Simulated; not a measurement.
# What other settings do to the phonons of Sn2Ge (model cell, started as antifluorite), part 2 of 2

Which inputs matter for the phonons of Sn2Ge (model cell, started as antifluorite), and which break the run?

DFT PBEsol, scalar-relativistic, plane waves, PAW.

So far, highest frequency on the path or at a solved wavevector (cm⁻¹): step 3 (response at finite wavevector) 134.

The structure was built from a prototype and need not be the compound's stable phase.

## 5. Test: shifted k mesh

The change under test: shifted k mesh. A shifted mesh samples other points and can lower the symmetry. Against the base run the input also has a 2×2×2 q mesh.

File input.yaml:

```yaml
crystal:
  lattice:
    - [0.0, 3.42688214, 3.42688214]
    - [3.42688214, 0.0, 3.42688214]
    - [3.42688214, 3.42688214, 0.0]
  atoms:
    - { symbol: Ge, position: [0.0, 0.0, 0.0] }
    - { symbol: Sn, position: [0.25, 0.25, 0.25] }
    - { symbol: Sn, position: [0.75, 0.75, 0.75] }
kpoints:
  mp_grid: { grid: [12, 12, 12], shift: [0.5, 0.5, 0.5] }
hamiltonian:
  xc: pbesol
scf:
  occupations: { method: methfessel_paxton, width: 0.2 }
output:
  eigenvalues: true
phonons:
  method: dfpt
  qmesh: [2, 2, 2]
  temperatures: { t_max: 1000, t_step: 50 }
  qpath:
    path:
      - [[0.0, 0.0, 0.0], [0.5, 0.0, 0.5], [0.625, 0.25, 0.625]]
      - [[0.375, 0.375, 0.75], [0.0, 0.0, 0.0], [0.5, 0.5, 0.5], [0.5, 0.25, 0.75], [0.5, 0.0, 0.5]]
    npoints: 10
```

The run is started by

```bash
> dft run input.yaml --threads 4 --pin off --max-ram 7168MiB --backend cpu --events-out ev --progress --plain --runs-dir out
```

Numbers of over 12 decimals in the logs are rounded to 6 here.

Log:

```text
Warning: crystal.symmetry: narrowed to the stabiliser of the k-point mesh — unitary ops 48 → 12; excluded 36 operations that carry a point of the 12×12×12 mesh (shift [0.5, 0.5, 0.5]) off the mesh (the run samples exactly the mesh kpoints.mp_grid names, as under crystal.symmetry.detect: false, and its converged state has the mesh's symmetry, not the crystal's; ε∞, the Born charges and the force constants of a linear  [...]
[...]
Crystal: 3 atoms, lattice volume = 80.487 Å³
Basis set: ecut = 420 eV, 1591 PW (Γ), exchange–correlation on 72×72×72 points (8 copies of the dense FFT grid, shifted against one another)
Bands: 26, of which v1, the nominal top of the filled ones, is band 21 counted from 1 (20 counted from 0)
Symmetry: 12 space group operations
k-points: 182 of 1728
[...]
SCF iter   1: F=—  HF=-16152.592783 eV  |F-HF|=—  |Δ(HF+E_count)|=         —  Δρ=2.20e-3  dr2=1.93e-3  ethr=1.77e-3  ⟨swp⟩=5.8  Hψ=20136  notcnv=0
[...]
SCF iter   9: F=-16152.589588 eV  HF=-16152.589588 eV  |F-HF|=1.82e-12  |Δ(HF+E_count)|=  2.91e-11  S|Δr|=    0.00e0  Δρ=1.55e-8  dr2=2.19e-13  ethr=1.00e-12  ⟨swp⟩=7.4  Hψ=22604  notcnv=0
SCF 1 converged in 9 iterations: F = -16152.589588 eV  dr2 = 2.19e-13
[...]
Symmetry: 48 space group operations
k-points: 72 of 1728
[...]
SCF iter   7: F=-16152.587902 eV  HF=-16152.587902 eV  |F-HF|=3.64e-12  |Δ(HF+E_count)|=  4.55e-11  S|Δr|=    0.00e0  Δρ=6.00e-8  dr2=1.91e-12  ethr=1.00e-12  ⟨swp⟩=1.6  Hψ=5622  notcnv=0
SCF 2 converged in 7 iterations: F = -16152.587902 eV  dr2 = 1.91e-12
[...]
SCF converged after 9 iterations
[...]
Free energy (F): -16152.589588 eV
[...]
Internal energy: -16152.590009 eV  (E = F + TS)
E sigma→0 (E₀):  -16152.589693 eV
Entropy (-TS):   0.000421 eV (0.140 meV/atom)
Fermi energy:    9.405425 eV
Step filling:    the computed levels leave a gap of 0.0017 eV = 0.0 smearing widths at the electron count; against every level under it full and every level over it empty, smearing changes F+E_penalty+E_count by +0.149 meV and its σ→0 estimate by +0.044 meV
[...]
--- Band table (eV; the first three rows and the last of 182) ---
  k-point 0: bands = [... 17 lower, 5.9214, 8.1240, 8.2386, 8.2386, 8.6756, 8.6756, 8.9749, 13.0447, ... 1 higher]
  k-point 1: bands = [... 17 lower, 5.5819, 7.8012, 7.9529, 8.2443, 8.6848, 9.3930, 9.8057, 12.6301, ... 1 higher]
  k-point 2: bands = [... 17 lower, 5.2177, 7.4910, 7.8701, 8.3100, 9.0631, 9.7274, 10.9960, 12.3668, ... 1 higher]
  k-point 181: bands = [... 17 lower, 4.3444, 6.9521, 7.2373, 8.7890, 9.5359, 10.5466, 12.7849, 13.8137, ... 1 higher]
[...]
ASR residual: 2.989e-5 → 0.000e0 eV/Å²; symmetrization residual: 7.171e-6 eV/Å²
  The mean over the crystal's operations that its state keeps, some of which do not keep the k mesh, moved the zone centre's force constants by up to 5.982e-2 eV/Å²
  ASR residual per site (eV/Å²): 7.08e-6 2.99e-5 2.99e-5
  Γ frequencies (cm⁻¹): 0.00 0.00 0.00 88.69 88.69 88.69 125.87 125.87 125.87
--- Phonons (arbitrary-q DFPT): 4 irreducible q on the 2×2×2 mesh ---
[...]
interpolated dispersion: 62 rows × 9 modes
[...]
zero-point energy: 0.043886 eV/cell   skipped modes (ω ≤ 0): 3   left out of the sums: 8.14e-5 of the cell's modes: C_V's classical limit lies that fraction below 3 k_B per atom; for a crystal, a wire or a layer, F and S can be off by more, and a phonons.interpolated_qmesh denser along its periods is the remedy for the sampling
```

Elapsed: 6.6 min, on 4 threads of Arm Neoverse V2, shared host; peak memory 4.3 GiB.

This step gave:

```yaml
sum_rule_residual_before_enforcement: 2.99e-5 eV/Å²
lowest_frequency_on_the_path: 0 cm⁻¹
highest_frequency_on_the_path_or_at_a_solved_wavevector: 128 cm⁻¹
mean_frequency: 78.7 cm⁻¹
debye_temperature_second_moment: 161 K
logarithmic_mean_frequency: 68.2 cm⁻¹
highest_optical_mode_at_the_zone_centre_no_lo_to_term: 125.9 cm⁻¹
lowest_optical_zone_centre_mode: 88.69 cm⁻¹
lowest_mode_on_the_q_mesh_acoustic_modes_at_gamma_apart: 19.96 cm⁻¹
zero_point_energy_per_atom: 14.63 meV
heat_capacity_at_300_k: 24.59 J/(mol atoms K)
vibrational_entropy_at_300_k: 53.01 J/(mol atoms K)
edges_of_the_widest_gap_between_branches_on_path_and_mesh: 91.2, 115.2 cm⁻¹
```

Frequencies (cm⁻¹) solved at each irreducible wavevector; negative means imaginary. Frequencies by wavevector, by row:

```csv
q in reciprocal lattice units,star,mode 1,mode 2,mode 3,mode 4,mode 5,mode 6,mode 7,mode 8,mode 9
0 0 0,1,0,0,0,88.7,88.7,88.7,125.9,125.9,125.9
0 0 -0.5,3,20,20,53,77.3,77.3,81.7,121.2,126,126
0 -0.5 -0.5,3,34.4,34.4,58.6,59.2,59.2,91.2,115.2,125.5,125.5
-0.5 -0.5 -0.5,1,20,20,53,77.3,77.3,81.7,121.2,126,126
```

Patterns of degenerate modes are one choice out of their space. Modes at Γ, with each element's share of the kinetic energy:

```csv
mode,frequency (cm⁻¹),symmetry,Ge %,Sn %
1,0.0,acoustic,23,77
2,0.0,acoustic,23,77
3,0.0,acoustic,23,77
4,88.7,T2g,0,100
5,88.7,T2g,0,100
6,88.7,T2g,0,100
7,125.9,T1u,77,23
8,125.9,T1u,77,23
9,125.9,T1u,77,23
```

With shifted k mesh the modes at Γ move by up to 4.0 cm⁻¹.

## 6. Test: cold smearing 0.2 eV

The change under test: cold smearing 0.2 eV. Smearing changes how the states near the Fermi level or the gap screen a displacement. Against the base run the input also has a 2×2×2 q mesh.

input.yaml: that of step 5 with these lines changed.

```diff
@@ -10,3 +10,3 @@
 kpoints:
-  mp_grid: { grid: [12, 12, 12], shift: [0.5, 0.5, 0.5] }
+  mp_grid: { grid: [12, 12, 12] }
 hamiltonian:
@@ -14,3 +14,3 @@
 scf:
-  occupations: { method: methfessel_paxton, width: 0.2 }
+  occupations: { method: cold, width: 0.2 }
 output:
```

Log:

```text
[...]
Crystal: 3 atoms, lattice volume = 80.487 Å³
Basis set: ecut = 420 eV, 1591 PW (Γ), exchange–correlation on 72×72×72 points (8 copies of the dense FFT grid, shifted against one another)
Bands: 26, of which v1, the nominal top of the filled ones, is band 21 counted from 1 (20 counted from 0)
Symmetry: 48 space group operations
k-points: 72 of 1728
[...]
SCF iter   1: F=—  HF=-16152.592339 eV  |F-HF|=—  |Δ(HF+E_count)|=         —  Δρ=2.05e-3  dr2=1.59e-3  ethr=1.77e-3  ⟨swp⟩=5.7  Hψ=7945  notcnv=0
[...]
SCF iter   8: F=-16152.589191 eV  HF=-16152.589191 eV  |F-HF|=0.00e0  |Δ(HF+E_count)|=  6.91e-11  S|Δr|=    0.00e0  Δρ=6.76e-8  dr2=2.29e-12  ethr=1.00e-12  ⟨swp⟩=7.5  Hψ=9010  notcnv=0
SCF 1 converged in 8 iterations: F = -16152.589191 eV  dr2 = 2.29e-12
[...]
SCF iter   7: F=-16152.589191 eV  HF=-16152.589191 eV  |F-HF|=0.00e0  |Δ(HF+E_count)|=  1.46e-11  S|Δr|=    0.00e0  Δρ=7.81e-8  dr2=6.28e-12  ethr=1.00e-12  ⟨swp⟩=2.0  Hψ=4314  notcnv=0
SCF 2 converged in 7 iterations: F = -16152.589191 eV  dr2 = 6.28e-12
[...]
SCF converged after 8 iterations
[...]
Free energy (F): -16152.589191 eV
[...]
Internal energy: -16152.585570 eV  (E = F + TS)
E sigma→0 (E₀):  -16152.587984 eV
Entropy (-TS):   -0.003621 eV (-1.207 meV/atom)
Fermi energy:    9.453323 eV
[...]
--- Band table (eV; the first three rows and the last of 72) ---
  k-point 0: bands = [... 17 lower, 5.9928, 8.4265, 8.4265, 8.4265, 8.4792, 8.4792, 8.4792, 13.1121, ... 1 higher]
  k-point 1: bands = [... 17 lower, 5.7318, 8.0323, 8.0370, 8.0370, 8.8904, 8.8904, 9.5891, 12.8909, ... 1 higher]
  k-point 2: bands = [... 17 lower, 5.3709, 7.6876, 7.6876, 8.3542, 9.2561, 9.2561, 10.8392, 12.6299, ... 1 higher]
  k-point 71: bands = [... 17 lower, 1.8232, 4.9346, 8.7979, 8.7979, 9.8442, 11.5055, 14.2001, 14.7090, ... 1 higher]
[...]
ASR residual: 6.389e-5 → 0.000e0 eV/Å²; symmetrization residual: 1.995e-6 eV/Å²
  ASR residual per site (eV/Å²): 1.42e-5 6.39e-5 6.39e-5
  Γ frequencies (cm⁻¹): 0.00 0.00 0.00 83.51 83.51 83.51 126.83 126.83 126.83
--- Phonons (arbitrary-q DFPT): 3 irreducible q on the 2×2×2 mesh ---
[...]
interpolated dispersion: 62 rows × 9 modes
[...]
```

The job ended after 2.1 min (4 threads; peak memory 2.6 GiB).

Numbers from this step:

| Property | Result |
| --- | --- |
| sum-rule residual before enforcement | 6.39e-5 eV/Å² |
| highest frequency on the path or at a solved wavevector | 127.8 cm⁻¹ |
| mean frequency | 78.5 cm⁻¹ |
| logarithmic mean frequency | 67.8 cm⁻¹ |
| highest optical mode at the zone centre (no LO-TO term) | 126.8 cm⁻¹ |
| lowest optical zone-centre mode | 83.51 cm⁻¹ |
| lowest mode on the q mesh (acoustic modes at Γ apart) | 15.91 cm⁻¹ |
| zero-point energy per atom | 14.61 meV |
| vibrational entropy at 300 K | 53.14 J/(mol atoms K) |
| edges of the widest gap between branches, on path and mesh | 92.2, 115.3 cm⁻¹ |

Frequencies (cm⁻¹) solved at each irreducible wavevector; negative means imaginary. Frequencies by wavevector, by row:

```csv
q in reciprocal lattice units,star,mode 1,mode 2,mode 3,mode 4,mode 5,mode 6,mode 7,mode 8,mode 9
0 0 0,1,0,0,0,83.5,83.5,83.5,126.8,126.8,126.8
0 0 -0.5,4,15.9,15.9,50.7,78.7,78.7,85.6,121.6,125.5,125.5
0 -0.5 -0.5,3,33.1,33.1,58.4,60.1,60.1,92.2,115.3,125,125
```

Patterns of degenerate modes are one choice out of their space. Modes at Γ, with each element's share of the kinetic energy:

```csv
mode,frequency (cm⁻¹),symmetry,Ge %,Sn %
1,0.0,acoustic,23,77
2,0.0,acoustic,23,77
3,0.0,acoustic,23,77
4,83.5,T2g,0,100
5,83.5,T2g,0,100
6,83.5,T2g,0,100
7,126.8,T1u,77,23
8,126.8,T1u,77,23
9,126.8,T1u,77,23
```

With cold smearing 0.2 eV the modes at Γ move by up to 1.2 cm⁻¹.

## 7. Summary of results

```json
{
  "highest optical mode at the zone centre (no LO-TO term), base": "127 cm⁻¹",
  "lowest optical zone-centre mode, base": "84.7 cm⁻¹",
  "highest optical mode at the zone centre (no LO-TO term), shifted k mesh": "126 cm⁻¹",
  "lowest optical zone-centre mode, shifted k mesh": "88.7 cm⁻¹",
  "highest optical mode at the zone centre (no LO-TO term), cold smearing 0.2 eV": "127 cm⁻¹",
  "lowest optical zone-centre mode, cold smearing 0.2 eV": "83.5 cm⁻¹"
}
```

What this shows: Of the tests that ran, the largest move (4.0 cm⁻¹) comes with shifted k mesh. With finite displacements in a 5×5×5 supercell the run was refused at the start: a supercell that doesn't divide the k mesh. With shifted k mesh the modes at Γ move by up to 4.0 cm⁻¹. With cold smearing 0.2 eV the modes at Γ move by up to 1.2 cm⁻¹. The base run itself has imaginary modes: it ran to its end, but the structure is not a minimum. With no gap, or one that is small against the smearing, the frequencies hang on the k mesh and the smearing, most of all near Kohn anomalies. Spin-orbit coupling is left out, which can matter for the heavy elements here. The starting cell was built on a prototype and not taken from a measurement, so the phase need not exist. These are harmonic frequencies at zero temperature: anharmonic shifts, linewidths and thermal expansion are left out.

[Logs are printed without paths, hosts, clocks, repeated set-up lines and the standing remarks that a program may print on its own settings, such as how far it seeks lower states.]

[Hosts, paths, dates, database ids (printed as entryN), source tags and the programs' standing remarks are cut or masked in the printed files.]
